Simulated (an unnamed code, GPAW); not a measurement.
# A Rh chain with an N atom bridging one bond: relaxation, then transmission at several levels, part 2 of 4

How well does a Rh chain with an N atom bridging one bond conduct once its atoms have relaxed, and how much do cheaper levels lose?

GPAW 26.7.0 and the unnamed code; unnamed-code plane waves; relaxation of the junction with the lead ends held (the session's first sound run).

So far. Step 2 (Relaxing the atoms): The relaxation lowered the energy of the cell by 1.17 eV.

## Step 3: Plane-wave reference (PBE)

A plane-wave run comes first: its basis does not favour the atoms, so it serves as the reference for the orbital bases.

This step: unnamed-code plane waves; Landauer transmission by layers, zero bias (unnamed code).

Contents of input.yaml:

```yaml
crystal:
  lattice:
    - [9.0, 0.0, 0.0]
    - [0.0, 9.0, 0.0]
    - [0.0, 0.0, 37.0]
  atoms:
    - { symbol: Rh, position: [0.5, 0.5, 0.0310810811] }
    - { symbol: Rh, position: [0.5, 0.5, 0.0932432432] }
    - { symbol: Rh, position: [0.5, 0.5, 0.1554054054] }
    - { symbol: Rh, position: [0.5, 0.5, 0.2175675676] }
    - { symbol: Rh, position: [0.5, 0.5, 0.2797297297] }
    - { symbol: Rh, position: [0.5, 0.5, 0.3418918919] }
    - { symbol: Rh, position: [0.5442314906, 0.4131848582, 0.3986823121] }
    - { symbol: Rh, position: [0.4799397121, 0.53978758, 0.4545466165] }
    - { symbol: "N", position: [0.5019516647, 0.4990348523, 0.4999552454] }
    - { symbol: Rh, position: [0.5195781674, 0.458696059, 0.5454987038] }
    - { symbol: Rh, position: [0.4624312526, 0.5893296728, 0.6012524328] }
    - { symbol: Rh, position: [0.5, 0.5, 0.6581081081] }
    - { symbol: Rh, position: [0.5, 0.5, 0.7202702703] }
    - { symbol: Rh, position: [0.5, 0.5, 0.7824324324] }
    - { symbol: Rh, position: [0.5, 0.5, 0.8445945946] }
    - { symbol: Rh, position: [0.5, 0.5, 0.9067567568] }
    - { symbol: Rh, position: [0.5, 0.5, 0.9689189189] }
kpoints:
  mp_grid: { grid: [1, 1, 2] }
hamiltonian:
  xc: pbe
scf:
  occupations: { method: fermi_dirac, width: 0.1 }
output:
  transmission:
    leads: [[0, 1]]
    e_range: [-2, 2]
    de: 0.025
    kmesh: [1, 1]
    reduced_basis: true
  write_potential: true
  write_density: true
  volumetric_format: npy
  elf: true
```

The run is started by

```console
$ dft run input.yaml --threads 4 --pin off --max-ram 8192MiB --backend cpu --events-out ev --progress --plain --runs-dir out
```

Numbers of over 12 decimals in the logs are rounded to 6 here.

The program printed:

```text
[...]
Crystal: 17 atoms, lattice volume = 2997.000 Å³
Basis set: ecut = 420 eV, 58559 PW (Γ)
Bands: 167, of which v1, the nominal top of the filled ones, is band 139 counted from 1 (138 counted from 0)
Symmetry: 1 space group operations
[...]
k-points: 2
[...]
SCF iter   1: F=—  HF=-102781.775527 eV  |F-HF|=—  |Δ(HF+E_count)|=         —  Δρ=2.58e-2  dr2=1.89e2  ethr=1.77e-3  ⟨swp⟩=6.0  Hψ=1252  notcnv=0  defer=1
[...]
SCF iter  13: F=-102779.765055 eV  HF=-102779.765055 eV  |F-HF|=3.04e-9  |Δ(HF+E_count)|=   2.94e-7  Δρ=4.79e-7  dr2=1.29e-8  ethr=3.61e-11  ⟨swp⟩=13.5  Hψ=856  notcnv=0
SCF 1 converged in 13 iterations: F = -102779.765055 eV  dr2 = 1.29e-8
[...]
transmission: 46 of 276 steps passed
transmission: 92 of 276 steps passed
[...]
transmission: 276 of 276 steps passed
WARN: The output density's exchange-correlation potential varies sharply where the density is thin. Do not read a vacuum level from v_tot or v_xc, or from such a field of the output density. On a cell that repeats whose density bears no net charge and no dipole along the vacuum's axis use v_es (v_loc + v_h of the components); under efield.dipole_correction with no amplitude use v_es + v_field, which holds any externa [...]
SCF converged after 13 iterations
Free energy (F): -102779.765055 eV
[...]
Internal energy: -102778.304561 eV  (E = F + TS)
E sigma→0 (E₀):  -102779.034808 eV
Entropy (-TS):   -1.460494 eV (-85.911 meV/atom)
Fermi energy:    -3.143628 eV
[...]
--- Band table (eV) ---
  k-point 0: bands = [... 135 lower, -3.2538, -3.2537, -3.2489, -3.2315, -3.1538, -3.1513, -3.0094, -2.8671, ... 24 higher]
  k-point 1: bands = [... 135 lower, -3.2917, -3.2556, -3.2533, -3.1711, -3.1224, -3.0892, -3.0040, -2.9691, ... 24 higher]
--- Transmission ---
  basis      : 717 plane waves across, 46 finite elements along
  points     : 1, standing for a mesh of 1 x 1
  filling    : by the input's occupations and mesh, since the crystals that have channels conduct as metals do. If one of these is a semiconductor, that mesh has misplaced its level
  energies   : 161 from -2.000000 to 2.000000 eV about the Fermi level, 0.025000 eV apart; the leads are filled to 0.000000 eV, and channels, transmission and decay are at 0.000000 eV
  crystal 0  : Rh1, at the sites [0, 1], period 2.3000 Å, over 27.60 Å; its Hamiltonian steps by up to 2.6 meV
    offset         : up to 0.0000 Å between an atom of the period and one for which it stands
    filled         : 71.9 meV over the level at which it is neutral
    channels       : 4.000000e0 a spin
    conductance    : 3.8827e14 S/m² at 300 K; may be off by some 0.0 % by where its bands' edges are placed, 14.8 % from the distance to neutral
  junction   : crystal 0 to crystal 0, 0.70 to 35.40 Å
    transmission   : 1.297435e0 a spin
    error estimate : 2.163068e-4 a spin from the reduction of the transverse basis, at the most 6.271075e-3 at -1.250000 eV
    conductance    : 1.3334e14 S/m² at 300 K (1.3336e14 on every other energy)
    error estimate : 0.0 % from the energy spacing and 0.0 % from band edges of the leads and from resonances (wavevectors taken as independent; lower de), 0.0 % from the reduction of the transverse basis, 2.0 % from the steps of its leads' Hamiltonians or their offsets (lay more layers), 40.7 % from the distance to neutral
    resistance     : 4.9240e-3 Ω µm² beyond half of each lead's own
```

Wall time 86 s (4 threads of Intel Xeon Platinum 8488C (Sapphire Rapids), shared host); peak memory 4.6 GiB; 4 min of CPU time.

This step gave:

* free energy: -102779.7651 eV
* lead level: 0 eV from the Fermi level
* transmission at the Fermi level (one spin): 1.297
* open channels of the lead at the Fermi level (one spin): 4
* step of the potential along the lead: 2.6 meV
* offset of the lead: 0 Å
* filling of the lead less its bulk value, in size: 71.9 meV
* conductance: 1.394 G₀

One spin. Table of transmission, zone mean by energy, zero at the Fermi level:

```tsv
energy (eV)	transmission, zone mean
-2.000	1.67
-1.800	1.67
-1.650	1.75
-1.600	1.73
-1.400	1.52
-1.225	2.88
-1.200	2.69
-1.000	1.23
-0.800	1.40
-0.600	1.91
-0.400	2.27
-0.275	2.44
-0.200	2.38
0.000	1.30
0.200	1.10
0.400	1.07
0.600	0.985
0.800	0.640
1.000	0.145
1.200	0.360
1.400	0.683
1.600	0.899
1.800	0.995
2.000	0.975
```

One spin. Table of open channels, zone mean by energy, zero at the Fermi level:

```tsv
energy (eV)	open channels, zone mean
-2.000	3
-1.900	3
-1.800	3
-1.700	3
-1.600	3
-1.500	3
-1.400	3
-1.300	3
-1.200	5
-1.100	5
-1.000	5
-0.900	5
-0.800	6
-0.700	6
-0.600	6
-0.500	6
-0.400	6
-0.300	6
-0.200	6
-0.100	6
0.000	4
0.100	4
0.200	4
0.300	4
0.400	4
0.500	4
0.600	4
0.700	4
0.800	4
0.900	4
1.000	3
1.100	3
1.200	1
1.300	1
1.400	1
1.500	1
1.600	1
1.700	1
1.800	1
1.900	1
2.000	1
```

Crystal 0, spin -, k parallel (0, 0); distinct values, listed up to 1.5 1/Å. Table of Im kz of the slowest decaying states by energy, zero at the Fermi level:

```tsv
energy (eV)	decay 1 (Å⁻¹)	decay 2 (Å⁻¹)	decay 3 (Å⁻¹)	decay 4 (Å⁻¹)
-2.0000	0.593	0.686	0.686	1.31
-1.7500	0.522	0.571	0.572	1.29
-1.5000	0.413	0.414	0.440	1.26
-1.2500	0.337	1.23	1.28	1.38
-1.0000	0.184	1.21	1.21	1.25
-0.7500	1.18	1.22	1.33	1.47
-0.5000	1.15	1.15	1.20	1.31
-0.2500	1.13	1.13	1.17	1.28
0.0000	0.226	0.226	1.10	1.10
0.2500	0.422	0.422	1.07	1.11
0.5000	0.537	0.537	1.04	1.04
0.7500	0.620	1.01	1.01	1.05
1.0000	0.0529	0.686	0.980	0.980
1.2500	0.0659	0.0671	0.202	0.739
1.5000	0.133	0.133	0.278	0.784
1.7500	0.165	0.165	0.335	0.823
2.0000	0.181	0.181	0.381	0.855
```

Crystal 0, spin -, k parallel (0, 0). Re kz of states that move upwards against energy, zero at the Fermi level:

```tsv
energy (eV)	channel 1 (Å⁻¹)	channel 2 (Å⁻¹)	channel 3 (Å⁻¹)	channel 4 (Å⁻¹)	channel 5 (Å⁻¹)	channel 6 (Å⁻¹)
-2.000	-0.720	-0.719	0.678	-	-	-
-1.800	-0.678	-0.677	0.703	-	-	-
-1.600	-0.637	-0.637	0.728	-	-	-
-1.400	-0.598	-0.598	0.754	-	-	-
-1.200	-0.560	-0.559	0.191	0.193	0.780	-
-1.000	-0.522	-0.522	0.439	0.439	0.808	-
-0.800	-0.485	-0.484	0.172	0.607	0.607	0.836
-0.600	-0.448	-0.447	0.304	0.758	0.758	0.866
-0.400	-0.411	-0.410	0.394	0.899	0.914	0.914
-0.200	-0.374	-0.373	0.465	0.933	1.11	1.11
0.000	-0.336	-0.336	0.526	0.971	-	-
0.200	-0.297	-0.297	0.579	1.01	-	-
0.400	-0.257	-0.257	0.626	1.06	-	-
0.600	-0.215	-0.214	0.668	1.12	-	-
0.800	-0.168	-0.167	0.706	1.20	-	-
1.000	-0.111	-0.110	0.741	-	-	-
1.200	0.772	-	-	-	-	-
1.400	0.802	-	-	-	-	-
1.600	0.830	-	-	-	-	-
1.800	0.856	-	-	-	-	-
2.000	0.881	-	-	-	-	-
```

The electrostatic potential energy of an electron (with the applied field's), less the Fermi level, planar mean oscillates, so the rows of the table below give means over windows of 2.22 Å about each position, cut where the curve ends. Its first 14 maxima inside the range that stand out by 2 % of the span (Å: eV): 2.4: 4.88, 4.6: 4.88, 7.0: 4.87, 9.2: 4.86, 11.5: 4.79, 13.8: 4.55, 15.8: 4.30, 17.9: 4.53, 19.1: 4.54, 21.2: 4.30, 23.2: 4.55, 25.5: 4.79, 27.8: 4.86, 30.0: 4.87. Its first 14 minima: 1.2: 2.93, 3.4: 2.93, 5.8: 2.91, 8.0: 2.93, 10.4: 2.86, 12.7: 2.80, 14.8: 2.69, 16.9: 2.62, 18.5: 3.98, 20.1: 2.62, 22.2: 2.69, 24.3: 2.80, 26.6: 2.86, 29.0: 2.93.

Table of electrostatic potential energy of an electron (with the applied field's), less the Fermi level, planar mean by z; means over each step:

```tsv
z (Å)	electrostatic potential energy of an electron (with the applied field's), less the Fermi level, planar mean (eV)
1.11	3.91
3.33	3.91
5.55	3.90
7.77	3.90
9.99	3.87
12.21	3.80
14.43	3.63
16.65	3.53
18.87	4.08
21.09	3.40
23.31	3.60
25.53	3.88
27.75	3.94
29.97	3.96
32.19	3.96
34.41	3.97
36.63	3.62
```

The valence density, planar mean oscillates, so the rows of the table below give means over windows of 2.22 Å about each position, cut where the curve ends. Its first 14 maxima inside the range that stand out by 2 % of the span (Å: e/Å³): 1.2: 0.202, 3.4: 0.201, 5.8: 0.202, 8.0: 0.200, 10.4: 0.203, 12.6: 0.198, 14.8: 0.199, 16.9: 0.200, 18.5: 0.0598, 20.1: 0.200, 22.2: 0.199, 24.4: 0.198, 26.6: 0.203, 29.0: 0.200. Its first 14 minima: 2.4: 0.0223, 4.6: 0.0219, 7.0: 0.0221, 9.2: 0.0220, 11.5: 0.0222, 13.8: 0.0287, 15.8: 0.0270, 17.8: 0.0335, 19.2: 0.0332, 21.2: 0.0272, 23.2: 0.0286, 25.5: 0.0222, 27.8: 0.0220, 30.0: 0.0221.

Table of valence density, planar mean by z; means over each step:

```tsv
z (Å)	valence density, planar mean (e/Å³)
1.11	0.0937
3.33	0.0937
5.55	0.0936
7.77	0.0935
9.99	0.0932
12.21	0.0932
14.43	0.0976
16.65	0.0960
18.87	0.0597
21.09	0.107
23.31	0.105
25.53	0.0875
27.75	0.0875
29.97	0.0878
32.19	0.0884
34.41	0.0892
36.63	0.120
```

ELF in the cb plane at fractional x = 0.480, with atoms of Rh and N within 0.2 Å of it. It is the smooth field of the valence electrons, not physical close to the nuclei.

Ten even steps from '0' (0.00) to '9' (0.77), each cell a mean:
```
00000000000000000000000000000000000000000000
00000000000000000000000000000000000000000000
00000000000000000000000000000000000000000000
00000000000000000000000000000000001100000000
00000000000000000000000000000000011111000000
11111111110000000011110000000000112211111111
11111111111111100011211000000111123322112122
22222222221111110112321111111221246642222222
22222222322122321135642345322332379973333323
35543324553223431268973698632333389984345533
58874347885233342389984899834543379974468863
69995359997333443379975957847864356643489973
69985358996345654357755978758984244333489963
46763336764347874334435999548984134332257743
23332333333347863233223676336752123332234322
22222322223235542222211232223331112221122222
11112222222223321111110001112221111111111111
11111111111122221110000000011111000000111111
00000000001111111000000000000100000000000000
00000000000011110000000000000000000000000000
00000000000000000000000000000000000000000000
00000000000000000000000000000000000000000000
00000000000000000000000000000000000000000000
00000000000000000000000000000000000000000000
```
Columns run along c (16.0 Å, from fractional 0.26 to 0.69 of the cell), rows up along b (9.0 Å). Atoms in or near the plane, at fractional coordinates: Rh at (0.28, 0.50), Rh at (0.34, 0.50), Rh at (0.45, 0.54), N at (0.50, 0.50), Rh at (0.60, 0.59), Rh at (0.66, 0.50).

Electrostatic potential energy in the cb plane at fractional x = 0.480, with atoms of Rh and N within 0.2 Å of it. With pseudopotentials it is smooth inside the atoms' cores, unlike the true potential.

Values in eV, 13 rows by 16 columns, each cell a mean:
```
  2   2   2   2   2   2   2   2   2   2   2   2   2   2   2   2
  2   2   2   2   2   2   2   2   2   2   2   2   2   2   2   2
  2   2   2   2   2   2   1   1   2   2   2   1   1   1   2   2
  2   2   1   1   2   2   0   0   1   2   2   0  -6  -2   1   2
 -3  -2  -2  -3   1   1  -8 -20  -2   1   1  -5 -52 -26  -3  -1
-39 -26 -26 -39  -2  -1 -33 -67 -20 -12 -12 -11 -65 -37 -40 -25
-62 -45 -45 -62 -12 -18 -25 -57 -37 -36 -60 -26 -19 -12 -62 -45
-24 -15 -15 -25 -22 -47  -6  -7  -5 -10 -52 -21   0  -1 -24 -16
  0   0   0  -1  -8 -18  -1   1   2   0  -7  -3   1   1   0   0
  2   2   2   2   0  -1   1   2   2   1   1   1   2   2   2   2
  2   2   2   2   2   1   2   2   2   2   2   2   2   2   2   2
  2   2   2   2   2   2   2   2   2   2   2   2   2   2   2   2
  2   2   2   2   2   2   2   2   2   2   2   2   2   2   2   2
```
Columns run along c (16.0 Å, from fractional 0.26 to 0.69 of the cell; values clipped at the 3rd and 97th percentile), rows up along b (9.0 Å). Atoms in or near the plane, at fractional coordinates: Rh at (0.28, 0.50), Rh at (0.34, 0.50), Rh at (0.45, 0.54), N at (0.50, 0.50), Rh at (0.60, 0.59), Rh at (0.66, 0.50).

Valence density in the cb plane at fractional x = 0.480, with atoms of Rh and N within 0.2 Å of it. It is the smooth field of the valence electrons, not physical close to the nuclei.

Values in units of 1e0 e/Å³, 13 rows by 16 columns, each cell a mean:
```
0.0 0.0 0.0 0.0 0.0 0.0 0.0 0.0 0.0 0.0 0.0 0.0 0.0 0.0 0.0 0.0
0.0 0.0 0.0 0.0 0.0 0.0 0.0 0.0 0.0 0.0 0.0 0.0 0.0 0.0 0.0 0.0
0.0 0.0 0.0 0.0 0.0 0.0 0.0 0.0 0.0 0.0 0.0 0.0 0.0 0.0 0.0 0.0
0.0 0.0 0.0 0.0 0.0 0.0 0.0 0.1 0.0 0.0 0.0 0.0 0.3 0.2 0.0 0.0
0.2 0.2 0.1 0.2 0.0 0.0 0.3 1.2 0.2 0.1 0.1 0.3 5.0 1.8 0.3 0.2
3.3 1.8 1.8 3.3 0.2 0.2 2.3 8.5 1.3 0.8 0.7 0.6 7.7 2.9 3.3 1.9
7.3 4.0 4.0 7.3 0.7 1.2 1.8 5.9 2.1 2.1 5.7 1.7 1.3 0.7 7.3 4.0
1.7 1.0 1.0 1.7 1.4 3.5 0.4 0.4 0.5 0.7 4.5 1.2 0.1 0.1 1.7 0.9
0.1 0.1 0.1 0.1 0.4 1.0 0.1 0.0 0.0 0.1 0.4 0.1 0.0 0.0 0.1 0.1
0.0 0.0 0.0 0.0 0.1 0.1 0.0 0.0 0.0 0.0 0.0 0.0 0.0 0.0 0.0 0.0
0.0 0.0 0.0 0.0 0.0 0.0 0.0 0.0 0.0 0.0 0.0 0.0 0.0 0.0 0.0 0.0
0.0 0.0 0.0 0.0 0.0 0.0 0.0 0.0 0.0 0.0 0.0 0.0 0.0 0.0 0.0 0.0
0.0 0.0 0.0 0.0 0.0 0.0 0.0 0.0 0.0 0.0 0.0 0.0 0.0 0.0 0.0 0.0
```
Columns run along c (16.0 Å, from fractional 0.26 to 0.69 of the cell), rows up along b (9.0 Å). Atoms in or near the plane, at fractional coordinates: Rh at (0.28, 0.50), Rh at (0.34, 0.50), Rh at (0.45, 0.54), N at (0.50, 0.50), Rh at (0.60, 0.59), Rh at (0.66, 0.50).

The largest of the program's own error estimates on the conductance is 41 %. T at the Fermi level is 1.30 of 4 open channels a spin.

(Continued in part 3 of 4.)

[Logs are printed without paths, hosts, clocks, repeated set-up lines and the standing remarks that a program may print on its own settings, such as how far it seeks lower states.]

[Hosts, paths, dates, database ids (printed as entryN), source tags and the programs' standing remarks are cut or masked in the printed files.]
